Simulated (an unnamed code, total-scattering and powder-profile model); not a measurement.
**A powder scan of CaCrSiH**

Simulated profile: kinematic lines, pseudo-Voigt shape with a Gaussian part from the instrument and a Lorentzian part 0.9λ/(D cos θ) + 4ε tan θ from the sample; no absorption or asymmetry.

Set-up: Cu Kα1+Kα2 X-rays, λ = 1.5406 Å (Kα1); 10° to 70° in steps of 0.013°; instrument width H² = U tan²θ + V tan θ + W with U = 0.0286, V = -0.00627, W = 0.00711 deg²; strongest peak 10000 counts, Poisson noise, background 1 % of it at low angle. The phase is pure CaCrSiH. A made-up structure: cell and coordinates come from a PBEsol relaxation of a made-up starting structure. Peaks picked from the smoothed scan:

```tsv
2θ (°)	height	FWHM (°)
22.567	12.5	0.111
24.255	10.0	0.117
33.354	100.0	0.141
42.659	45.7	0.169
46.044	11.5	0.117
48.788	5.6	0.117
49.698	0.7	0.121
52.711	1.2	0.126
55.199	14.8	0.119
55.346	7.9	0.047
64.562	16.8	0.125
64.738	8.5	0.067
```

Picked widths are read at half the prominence, so those of peaks with close neighbours or at the end of the range are artefacts. Some picked peaks are Kα2 partners.

**Task.** Index the well-separated peaks and refine the cell.

On hexagonal axes (1/d² = 4(h² + hk + k²)/(3a²) + l²/c²) the peaks free of neighbours at other d are 22.567° = 001, 24.255° = 100, 33.354° = 101, 42.659° = 110, 46.044° = 002, 48.788° = 111, 55.199° = 201, 64.562° = 112. Least squares on the picked positions gives a = 4.2354 Å, c = 3.9391 Å, r.m.s. 0.0063° in 2θ. The other picked peaks are weak, overlap or lie at the end of the range, and are left out of the fit. Where Kα1 and Kα2 aren't resolved the maximum lies above the Kα1 position, which biases the cell low.

The simulation used a = 4.2355 Å, c = 3.9395 Å in P-6m2, with an ideal sample; 11 lines above 0.2 % of the strongest lie in the range and 12 maxima were picked. The fitted edges miss the true ones by up to 0.0004 Å.

In the true structure no condition holds for general hkl: the lattice is primitive. The space group sets no further condition on zones or rows. Absences alone leave P3, P-3, P312, P321, P3m1, P31m, P-31m, P-3m1, P6, P-6, P6/m, P622, P6mm, P-6m2, P-62m and P6/mmm; intensities must choose among them.

Measured cost: 43 s on 4 threads of Arm Neoverse V1, shared host (unnamed code, cell relaxation, PBEsol, spin-polarised, CaCrSiH, 4 atoms, k-mesh 8×8×6, cutoff 420 eV).

[Logs are printed without paths, hosts, clocks, repeated set-up lines and the standing remarks that a program may print on its own settings, such as how far it seeks lower states.]

[A formula made up here can match a known compound.]
